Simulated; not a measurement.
## SnO2 monolayer (1T): heat capacity C_V against temperature, fitted and tested on a withheld row

System: SnO2 monolayer (1T), 1 Sn and 2 O in the cell. Cell as run: a = 3.171, b = 3.171, c = 28.308 Å, angles 90.0, 90.0, 120.0°, 3 atoms. From the study “SnO2 monolayer (1T): phonons and vibrational spectra”.

Method: DFT LDA, scalar-relativistic, plane waves, PAW. Settings shared by all rows: cutoff 420 eV, 12×12×1 k-mesh, 6×6×1 q-mesh, fixed occupations. Values taken over the cell's volume include its vacuum. The program's warnings: phonon interpolation lacks quadrupole term and symmetry narrowed by fft grid. Without the field, the optical modes at Γ span 414 to 549 cm⁻¹. In a sheet or slab the interpolated bending branch near Γ is rough, since the rotational sum rule isn't imposed. Spin-orbit coupling is left out, which can matter for the heavy elements here. The starting cell was built on a prototype and not taken from a measurement. These are harmonic frequencies at zero temperature: anharmonic shifts, linewidths and thermal expansion are left out.

Harmonic thermodynamic functions per atom, from the density of states. Interpolated from a 6×6×1 q mesh.

Results; the value marked ? is withheld:

```csv
temperature (K),heat capacity C_V (J/mol-atom/K)
0,0.00
100,6.54
200,14.07
300,18.66
400,21.00
500,22.28
600,?
700,23.51
800,23.83
900,24.06
1000,24.22
```

**Question.** Fit the rows given and predict the heat capacity C_V at temperature = 600 K.

**Law.** At high temperature the harmonic heat capacity approaches 3R as C_V = 3R (1 − Θ²/20T²), a straight line in 1/T², with Θ the second-moment Debye temperature. Only rows above 0.85 × 3R are used. In symbols, C_V = c0 + c1 (10⁴/T²), with heat capacity C_V in J/mol-atom/K.

**Fit.** Least squares on 5 rows: the means are 0.0196758 for 10⁴/T² and 23.58 for the value; the sums about the means are Sxx = 5.7737e-4 and Sxy = -0.0371962. So c1 = Sxy/Sxx = -64.4241 and c0 = 23.58 − c1 × 0.0196758 = 24.8476.

```csv
temperature (K),10⁴/T²,computed,fit,computed − fit
500,0.04,22.28,22.271,0.009
700,0.020408,23.51,23.533,-0.023
800,0.015625,23.83,23.841,-0.011
900,0.012346,24.06,24.052,0.008
1000,0.01,24.22,24.203,0.017
```

The intercept, 24.85, stands against 3R = 24.94 J/(mol K). From the slope, Θ = √(−20 × 10⁴ c1 / c0) = 720 K. The 1/T⁴ term that the line leaves out flattens the slope, so this Θ is somewhat low.

**Prediction.** At temperature = 600 K, 10⁴/T² = 0.027778, so the law predicts 23.058 J/mol-atom/K. The computed value is 23.04 J/mol-atom/K, 0.018 below the prediction (0.1 % of it). The row lies between fitted rows, so this is an interpolation. The miss is about equal to the rms residual of the fit, 0.015.

Cost of the run (DFPT phonons, LDA, SnO2, 3 atoms, k-mesh 12×12×1, cutoff 420 eV, q-mesh 6×6×1): 4.5 min of wall time on 8 threads of Arm Neoverse V2, shared host.

[Logs are printed without paths, hosts, clocks, repeated set-up lines and the standing remarks that a program may print on its own settings, such as how far it seeks lower states.]

[Hosts, paths, dates, database ids (printed as entryN), source tags and the programs' standing remarks are cut or masked in the printed files.]
